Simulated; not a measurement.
## 1T-CaBr2 monolayer in a perpendicular field

Wanted: the out-of-plane response of the 1T-CaBr2 monolayer. A positive field points along +c.

Method: plane-wave DFT, PBE-D3(BJ), built-in PAW.

## Step 1: Starting point

The cell holds 3 atoms: 2 Br and 1 Ca. Its edges and angles: a = 4.270 Å, b = 4.270 Å, c = 37.024 Å, α = 90.0°, β = 90.0°, γ = 120.0°. Vacuum lies along c.

## Step 2: Relaxing the slab

The starting cell is a guess, so the in-plane lattice and the atoms are relaxed first, with the slab cut off from its images along the normal.

Contents of input.yaml:

```yaml
crystal:
  lattice:
    - [4.27, 0.0, 0.0]
    - [-2.135, 3.6979284742, 0.0]
    - [0.0, 0.0, 37.0239250443]
  atoms:
    - { symbol: Br, position: [0.6666666667, 0.3333333333, 0.4591625545] }
    - { symbol: Ca, position: [0.0, 0.0, 0.5] }
    - { symbol: Br, position: [0.3333333333, 0.6666666667, 0.5408374455] }
  periodic: [true, true, false]
kpoints:
  mp_grid: { grid: [12, 12, 1] }
hamiltonian:
  xc: pbe
  dispersion: d3bj
scf:
  occupations: { method: fermi_dirac, width: 0.05 }
  convergence: { dr2_threshold: 1.0e-09 }
relax:
  f_tol: 0.004
  max_steps: 90
  cell: {}
output:
  write_potential: true
  write_density: true
  volumetric_format: npy
```

Started as:

```
> dft run input.yaml --threads 2 --pin off --max-ram 3072MiB --backend cpu --events-out ev --progress --plain --runs-dir out
```

Numbers of over 12 decimals in the logs are rounded to 6 here.

What it wrote:

```text
Warning: relax.cell: scf.convergence.dr2_threshold = 1e-9 eV is looser than the 1.7686320008e-10 eV advised for a relaxation that steers and ends on the stress (1e-10 eV for each atom of the cell: 3, times the square of relax.cell.stress_2d_tol = 0.05 N/m over 13.0 Å (the atoms' height at the walk's start and 5 Å past either face), 3.839e-2 GPa, over a crystal's default 0.05). What an SCF threshold leaves in a stress goes as its square root, and in the free energy as the threshold itself, and one threshold admits the most on a small cell: [figures from the program's tests cut] Set scf.convergence.dr2_threshold to 1.7686320008e-10 eV or tighter. [rest of the remark cut]
Engine: dft, aarch64-unknown-linux-gnu
Pseudopotentials: kind: paw
Pseudopotential: Br, paw, valence charge 7, recommended cutoff 420 eV (normal), Br.paw
Pseudopotential: Ca, paw, valence charge 10, recommended cutoff 420 eV (normal), Ca.paw
Functional definition: PBE
  parameter kappa = 0.804
  parameter beta = 0.066725
  exchange = pbe_x(kappa = kappa, mu = beta*pi^2/3)
  correlation = pbe_c(beta = beta)
Crystal: 3 atoms, lattice volume = 584.613 Å³
Basis set: ecut = 420 eV, 11361 PW (Γ), exchange–correlation on 60×60×500 points (8 copies of the dense FFT grid, shifted against one another)
Bands: 16, of which v1, the nominal top of the filled ones, is band 12 counted from 1 (11 counted from 0)
Symmetry: 12 space group operations
Space group: P-3m1 (ITA 164), of the structure as read, at distance tolerance 8.4e-5 Å
k-points: 19 of 144
Non-local potential: Br, projectors of the file, l = 0: 2, l = 1: 2, l = 2: 2
Non-local potential: Ca, projectors of the file, l = 0: 3, l = 1: 2, l = 2: 2
PAW form: soft (Blöchl's): semilocal exchange-correlation on the pseudo side does not see the compensation charge
PAW one-centre angular grid: Br, 110 points (default); XC on 64 Gauss nodes
PAW one-centre angular grid: Ca, 110 points (default); XC on 64 Gauss nodes
Initial density: superposition of atomic densities (neutral atoms: chi_scale 0, normalization atom), corrected by the library's trained network
Initial wavefunctions: pseudopotential atomic-orbital guess
Functional: x = pbe(κ = 0.804, μ = 0.219515), c = pbe(β = 0.066725)
SCF iter   1: F=—  HF=-7389.923997 eV  |F-HF|=—  |Δ(HF+E_count)|=         —  Δρ=2.91e-4  dr2=8.83e-4  ethr=1.77e-3  ⟨swp⟩=22.8  Hψ=4173  notcnv=0
preconditioner: auto → Resta (q_TF=auto, 1.602 Å⁻¹)  ε∞=1.4  [insulator: Δε(μ)=5.042 eV  Ē_g=10.034 eV  σ=0.050 eV  W_gap=1.00  n_scr=18 (ndim 8)  ℏωp=6.1 eV  f_vac=0.809  D(μ)=0.00/eV (n_scr^D=0)  ε∞_Penn≈1.4  vacuum switching on, ρ_ref=7.3e-3 e/Å³]
SCF iter   2: F=—  HF=-7389.925973 eV  |F-HF|=—  |Δ(HF+E_count)|=   1.98e-3  Δρ=1.49e-4  dr2=1.44e-4  ethr=3.68e-6  ⟨swp⟩=3.2  Hψ=976  notcnv=0
SCF iter   3: F=—  HF=-7389.926084 eV  |F-HF|=—  |Δ(HF+E_count)|=   1.11e-4  Δρ=4.85e-5  dr2=1.50e-5  ethr=6.01e-7  ⟨swp⟩=2.0  Hψ=517  notcnv=0
SCF iter   4: F=—  HF=-7389.926129 eV  |F-HF|=—  |Δ(HF+E_count)|=   4.47e-5  Δρ=1.35e-5  dr2=1.31e-6  ethr=6.24e-8  ⟨swp⟩=2.9  Hψ=563  notcnv=0
SCF iter   5: F=—  HF=-7389.925907 eV  |F-HF|=—  |Δ(HF+E_count)|=   2.21e-4  Δρ=5.05e-6  dr2=2.98e-7  ethr=5.44e-9  ⟨swp⟩=2.4  Hψ=525  notcnv=0
SCF iter   6: F=—  HF=-7389.925908 eV  |F-HF|=—  |Δ(HF+E_count)|=   8.99e-8  Δρ=1.22e-6  dr2=6.29e-9  ethr=1.24e-9  ⟨swp⟩=3.2  Hψ=608  notcnv=0
SCF iter   7: F=-7389.925908 eV  HF=-7389.925908 eV  |F-HF|=8.28e-10  |Δ(HF+E_count)|=   2.11e-8  Δρ=2.76e-7  dr2=3.37e-10  ethr=4.17e-12  ⟨swp⟩=11.2  Hψ=2332  notcnv=0
SCF 1 converged in 7 iterations: F = -7389.925908 eV  dr2 = 3.37e-10
  greatest PAW one-centre occupation: 0.995 electrons in one spin orbital (limit 2), on the Ca atom at site 1 (counted from 0), in its partial waves of l = 0
relax step   1: F+E_penalty+E_count = -7389.92590760 eV  Δ(F+E_penalty+E_count) = +0.000e0 eV  max|allowed force component| = 1.680e-1 eV/Å  Δτ_max = 0.0000 Å  P = +0.009 N/m  Ω = 584.613 Å³  fix = [c, alpha, beta]  reactions: c +0.000 N/m  (7 SCF iters, accepted)
Crystal: 3 atoms, lattice volume = 578.238 Å³
Basis set: ecut = 420 eV, 11265 PW (Γ), exchange–correlation on 60×60×500 points (8 copies of the dense FFT grid, shifted against one another)
Initial density: handed on by an earlier stage of this run
Initial wavefunctions: those handed on with the density
iter 1 solved again at ethr=6.05e-5 eV; its pass at ethr=3.10e-3 eV (dr2=1.45e-2 eV) is discarded
SCF iter   1: F=—  HF=-7389.936886 eV  |F-HF|=—  |Δ(HF+E_count)|=         —  Δρ=8.59e-4  dr2=1.41e-2  ethr=6.05e-5  ⟨swp⟩=2.3  Hψ=3026  notcnv=0
preconditioner: auto → Resta (q_TF=auto, 1.605 Å⁻¹)  ε∞=1.4  [insulator: Δε(μ)=5.028 eV  Ē_g=10.011 eV  σ=0.050 eV  W_gap=1.00  n_scr=18 (ndim 8)  ℏωp=6.2 eV  f_vac=0.804  D(μ)=0.00/eV (n_scr^D=0)  ε∞_Penn≈1.4  vacuum switching on, ρ_ref=7.3e-3 e/Å³]
SCF iter   2: F=—  HF=-7389.933377 eV  |F-HF|=—  |Δ(HF+E_count)|=   3.51e-3  Δρ=3.80e-4  dr2=1.13e-3  ethr=5.87e-5  ⟨swp⟩=2.4  Hψ=528  notcnv=0
SCF iter   3: F=—  HF=-7389.933139 eV  |F-HF|=—  |Δ(HF+E_count)|=   2.38e-4  Δρ=1.78e-4  dr2=2.07e-4  ethr=4.72e-6  ⟨swp⟩=2.8  Hψ=508  notcnv=0
SCF iter   4: F=—  HF=-7389.933144 eV  |F-HF|=—  |Δ(HF+E_count)|=   4.93e-6  Δρ=5.74e-5  dr2=1.92e-5  ethr=8.62e-7  ⟨swp⟩=2.5  Hψ=530  notcnv=0
SCF iter   5: F=—  HF=-7389.933125 eV  |F-HF|=—  |Δ(HF+E_count)|=   1.89e-5  Δρ=9.83e-6  dr2=6.12e-7  ethr=8.02e-8  ⟨swp⟩=2.5  Hψ=518  notcnv=0
SCF iter   6: F=—  HF=-7389.932908 eV  |F-HF|=—  |Δ(HF+E_count)|=   2.17e-4  Δρ=1.26e-6  dr2=9.72e-9  ethr=2.55e-9  ⟨swp⟩=2.5  Hψ=549  notcnv=0
SCF iter   7: F=-7389.932908 eV  HF=-7389.932908 eV  |F-HF|=6.78e-10  |Δ(HF+E_count)|=   6.88e-9  Δρ=3.45e-7  dr2=4.27e-10  ethr=4.17e-12  ⟨swp⟩=11.7  Hψ=2450  notcnv=0
SCF 2 converged in 7 iterations: F = -7389.932908 eV  dr2 = 4.27e-10
relax step   2: F+E_penalty+E_count = -7389.93290810 eV  Δ(F+E_penalty+E_count) = -7.000e-3 eV  max|allowed force component| = 1.101e-1 eV/Å  Δτ_max = 0.0797 Å  P = -0.447 N/m  Ω = 578.238 Å³  energy of the carried Pulay correction = +5.892e-5 eV  fix = [c, alpha, beta]  reactions: c -0.000 N/m  (7 SCF iters, accepted)
Crystal: 3 atoms, lattice volume = 577.070 Å³
Basis set: ecut = 420 eV, 11253 PW (Γ), exchange–correlation on 60×60×500 points (8 copies of the dense FFT grid, shifted against one another)
iter 1 solved again at ethr=7.41e-6 eV; its pass at ethr=3.10e-3 eV (dr2=1.78e-3 eV) is discarded
SCF iter   1: F=—  HF=-7389.937026 eV  |F-HF|=—  |Δ(HF+E_count)|=         —  Δρ=2.82e-4  dr2=1.84e-3  ethr=7.41e-6  ⟨swp⟩=3.5  Hψ=2803  notcnv=0
preconditioner: auto → Resta (q_TF=auto, 1.606 Å⁻¹)  ε∞=1.4  [insulator: Δε(μ)=4.967 eV  Ē_g=9.959 eV  σ=0.050 eV  W_gap=1.00  n_scr=18 (ndim 8)  ℏωp=6.2 eV  f_vac=0.806  D(μ)=0.00/eV (n_scr^D=0)  ε∞_Penn≈1.4  vacuum switching on, ρ_ref=7.2e-3 e/Å³]
SCF iter   2: F=—  HF=-7389.936550 eV  |F-HF|=—  |Δ(HF+E_count)|=   4.76e-4  Δρ=1.22e-4  dr2=1.34e-4  ethr=7.41e-6  ⟨swp⟩=2.2  Hψ=457  notcnv=0
SCF iter   3: F=—  HF=-7389.936512 eV  |F-HF|=—  |Δ(HF+E_count)|=   3.77e-5  Δρ=5.12e-5  dr2=1.66e-5  ethr=5.60e-7  ⟨swp⟩=3.0  Hψ=514  notcnv=0
SCF iter   4: F=—  HF=-7389.936498 eV  |F-HF|=—  |Δ(HF+E_count)|=   1.37e-5  Δρ=1.04e-5  dr2=6.53e-7  ethr=6.91e-8  ⟨swp⟩=2.4  Hψ=513  notcnv=0
SCF iter   5: F=—  HF=-7389.936274 eV  |F-HF|=—  |Δ(HF+E_count)|=   2.24e-4  Δρ=2.34e-6  dr2=4.08e-8  ethr=2.72e-9  ⟨swp⟩=3.0  Hψ=685  notcnv=0
SCF iter   6: F=—  HF=-7389.936274 eV  |F-HF|=—  |Δ(HF+E_count)|=   1.18e-8  Δρ=4.97e-7  dr2=1.33e-9  ethr=1.70e-10  ⟨swp⟩=2.8  Hψ=563  notcnv=0
SCF iter   7: F=-7389.936274 eV  HF=-7389.936274 eV  |F-HF|=2.52e-10  |Δ(HF+E_count)|=   1.11e-9  Δρ=1.48e-7  dr2=1.55e-10  ethr=4.17e-12  ⟨swp⟩=10.2  Hψ=2136  notcnv=0
SCF 3 converged in 7 iterations: F = -7389.936274 eV  dr2 = 1.55e-10
relax step   3: F+E_penalty+E_count = -7389.93627448 eV  Δ(F+E_penalty+E_count) = -3.366e-3 eV  max|allowed force component| = 1.582e-2 eV/Å  Δτ_max = 0.0213 Å  P = -0.226 N/m  Ω = 577.070 Å³  energy of the carried Pulay correction = +6.978e-5 eV  fix = [c, alpha, beta]  reactions: c -0.000 N/m  (7 SCF iters, accepted)
[...]
relax step   4: F+E_penalty+E_count = -7389.93720218 eV  Δ(F+E_penalty+E_count) = -9.277e-4 eV  max|allowed force component| = 5.994e-3 eV/Å  Δτ_max = 0.0004 Å  P = -0.107 N/m  Ω = 573.862 Å³  energy of the carried Pulay correction = +9.974e-5 eV  fix = [c, alpha, beta]  reactions: c -0.000 N/m  (6 SCF iters, accepted)
[...]
relax step   5: F+E_penalty+E_count = -7389.93774611 eV  Δ(F+E_penalty+E_count) = -5.439e-4 eV  max|allowed force component| = 7.977e-3 eV/Å  Δτ_max = 0.0076 Å  P = +0.003 N/m  Ω = 569.351 Å³  energy of the carried Pulay correction = +1.421e-4 eV  fix = [c, alpha, beta]  reactions: c +0.000 N/m  (6 SCF iters, accepted)
[...]
relax step   6: F+E_penalty+E_count = -7389.93777241 eV  Δ(F+E_penalty+E_count) = -2.630e-5 eV  max|allowed force component| = 1.560e-3 eV/Å  Δτ_max = 0.0025 Å  P = +0.003 N/m  Ω = 568.787 Å³  energy of the carried Pulay correction = +1.475e-4 eV  fix = [c, alpha, beta]  reactions: c +0.000 N/m  (5 SCF iters, accepted)
Initial wavefunctions: pseudopotential atomic-orbital guess (no wavefunctions were taken with the density)
iter 1 solved again at ethr=1.31e-6 eV; its pass at ethr=3.10e-3 eV (dr2=3.14e-4 eV) is discarded
SCF iter   1: F=—  HF=-7389.937856 eV  |F-HF|=—  |Δ(HF+E_count)|=         —  Δρ=8.38e-6  dr2=5.28e-8  ethr=1.31e-6  ⟨swp⟩=5.4  Hψ=5132  notcnv=0
eigensolver tolerance schedule: the retry pair's looser diagonalisation over-reported the residual by 5942.99 of it (diagonalisation noise at an unbounded share of the residual, at the tolerance the schedule requests for it); recorded, not acted on — ethr = c·dr2/N_el stays at c = 1.0e-1
preconditioner: auto → Resta (q_TF=auto, 1.610 Å⁻¹)  ε∞=1.4  [insulator: Δε(μ)=4.955 eV  Ē_g=10.026 eV  σ=0.050 eV  W_gap=1.00  n_scr=18 (ndim 8)  ℏωp=6.2 eV  f_vac=0.805  D(μ)=0.00/eV (n_scr^D=0)  ε∞_Penn≈1.4  vacuum switching on, ρ_ref=7.3e-3 e/Å³]
SCF iter   2: F=—  HF=-7389.937615 eV  |F-HF|=—  |Δ(HF+E_count)|=   2.41e-4  Δρ=4.06e-6  dr2=1.28e-8  ethr=2.20e-10  ⟨swp⟩=4.7  Hψ=1017  notcnv=0
SCF iter   3: F=—  HF=-7389.937615 eV  |F-HF|=—  |Δ(HF+E_count)|=   3.68e-8  Δρ=7.36e-7  dr2=1.70e-9  ethr=5.35e-11  ⟨swp⟩=2.0  Hψ=532  notcnv=0
SCF iter   4: F=-7389.937615 eV  HF=-7389.937615 eV  |F-HF|=1.17e-10  |Δ(HF+E_count)|=  3.22e-10  Δρ=2.71e-7  dr2=2.18e-10  ethr=4.17e-12  ⟨swp⟩=16.0  Hψ=2650  notcnv=0
SCF 7 converged in 4 iterations: F = -7389.937615 eV  dr2 = 2.18e-10
relax step   7: F+E_penalty+E_count = -7389.93761470 eV  Δ(F+E_penalty+E_count) = +1.577e-4 eV  max|allowed force component| = 1.560e-3 eV/Å  Δτ_max = 0.0000 Å  P = +0.004 N/m  Ω = 568.787 Å³  fix = [c, alpha, beta]  reactions: c +0.000 N/m  stress off target by 3.96e-3 N/m on what of the cell is left free  SCF on the basis re-selected at this cell (its energy is not comparable with the rows above)  (4 SCF iters)
basis re-selected at this cell: Δ(F+E_penalty+E_count) = +1.577e-4 eV, ΔP = +0.001 N/m vs the last step (what re-selecting the basis moved, of the pressure what is left beyond the Pulay correction that the steps carried, after the strain that the cell walked since its last selection, with what the two solves' SCF thresholds leave and, on support functions, any second-order correction that the steps lacked; it is no m [...]
SCF converged after 4 iterations
Free energy (F): -7389.937615 eV
Harris-Foulkes:  -7389.937615 eV  (|F-HF|=1.17e-10)
Internal energy: -7389.937615 eV  (E = F + TS)
E sigma→0 (E₀):  -7389.937615 eV
Fermi energy:    -5.088250 eV
--- Per-component energies (eV) ---
  E_band       = -438.345257
  E_kinetic    = 545.455212
  E_local      = -27463.710486  (includes V_loc(G=0)·N_el)
  E_nonlocal   = 204.143741
  E_hartree    = 13371.546161
  E_xc         = -667.337934
  E_vxc        = -379.658782  (∫ρ·V_xc dr)
  E_paw        = -5351.566023  (= ΣΔE_a)
  E_vpaw       = -87.667485  (= ΣTr[D̂ρ^β])
  E_aug_tail   = -0.000006  (compensation charges beyond the density's cutoff)
  E_ewald      = 11972.054186
  E_disp       = -0.522466  (pairwise vdW)
  E_smearing   = -0.000000  (= −TS)
  E_closure    = -0.000000  (closes the sum)
  Σ components = -7389.937615   (vs F -7389.937615, Δ=0.00e0)
--- Forces (eV/Å), atoms counted from 1 ---
  atom   1  Br     0.00000000     0.00000000    -0.00156045
  atom   2  Ca     0.00000000    -0.00000000     0.00000000
  atom   3  Br     0.00000000    -0.00000000     0.00156045
  max |Σ_I F_I| component: 9.25e-18 eV/Å
--- 2D stress c σ (N/m, compression-positive) ---
        0.003959      -0.000000       0.000000
       -0.000000       0.003959       0.000000
        0.000000       0.000000       0.000000
  P = ½ c Tr σ = 0.0040 N/m
--- Band table (eV; the first three rows and the last of 19) ---
  k-point 0: bands = [... 8 lower, -8.2861, -7.7808, -7.5828, -7.5828, -2.2353, -1.8378, -1.8378, -1.4718]
  k-point 1: bands = [... 8 lower, -8.2857, -7.7298, -7.7147, -7.6210, -2.0628, -1.8750 (-1.8750°), -1.7632, -1.4582]
  k-point 2: bands = [... 8 lower, -8.2840, -8.0650, -7.7222, -7.6524, -2.1210, -1.5628, -1.4798, -1.4022]
  k-point 18: bands = [... 8 lower, -8.9981, -8.3725, -8.1345, -8.1345, -1.5242, -1.3888, -1.3888, -0.3001]
  ° read free of the cell's end (the report's vacuum.weakly_bound_levels)
--- Relaxed structure (6 steps of the walk, 6 accepted, 1 SCFs on fresh bases) ---
  F+E_penalty+E_count = -7389.93761470 eV   max|allowed force component| = 1.560e-3 eV/Å   (the final SCF, on the basis selected at the relaxed cell)
  cell:  # Å, volume = 568.7872 Å³
    - [4.211806, 0.0, 0]
    - [-2.105903, 3.647531, 0]
    - [0, 0, 37.0239250443]
  atoms:
    - { symbol: Br, position: [0.666667, 0.333333, 0.457300] }
    - { symbol: Ca, position: [0, 0, 0.500000] }
    - { symbol: Br, position: [0.333333, 0.666667, 0.542700] }
```

It took 40 s on 2 threads of Arm Neoverse V1, shared host; peak memory 0.69 GiB.

The steps of the relaxation:

```tsv
step	energy less that of the first step (eV)	largest force component (eV/Å)	volume (Å³)
1	0.0000	0.1680	584.61
2	-0.0070	0.1101	578.24
3	-0.0104	0.0158	577.07
4	-0.0113	0.0060	573.86
5	-0.0118	0.0080	569.35
6	-0.0119	0.0016	568.79
7*	-0.0117	0.0016	568.79
```

Relaxation steps marked * repeat the geometry before them on a plane-wave basis chosen anew for their cell, so energy and pressure can jump there.

The run keeps the 12 symmetry operations that it works with, so distortions that break them were not tested.

```tsv
cell as run	before	after	change
a (Å)	4.270	4.212	-1.4 %
b (Å)	4.270	4.212	-1.4 %
```

The atoms that moved most (Å, along periodic axes as changes of fractional coordinates times the final cell, across vacuum about the mean position):

```tsv
atom	dx	dy	dz	length
Br1	0.000	0.000	-0.069	0.069
Br3	0.000	0.000	0.069	0.069
```

Final coordinates:

```xyz
3
Lattice="4.2118 0.0000 0.0000 -2.1059 3.6475 0.0000 0.0000 0.0000 37.0239" Properties=species:S:1:pos:R:3
Br    2.1059    1.2158   16.9310
Ca    0.0000    0.0000   18.5120
Br    0.0000    2.4317   20.0929
```

Numbers from this step:

```
gap on the k-mesh : 4.955 eV
```

The lattice constant a goes from 4.270 to 4.212 Å.

(Part 1 of 2 ends here.)

[Logs are printed without paths, hosts, clocks, repeated set-up lines and the standing remarks that a program may print on its own settings, such as how far it seeks lower states.]

[Hosts, paths, dates, database ids (printed as entryN), source tags and the programs' standing remarks are cut or masked in the printed files.]

[Maps of the electrostatic potential energy from the program leave out the sawtooth potential of an applied field or a dipole correction, so their vacuum need not be flat; planar profiles and work functions include it.]
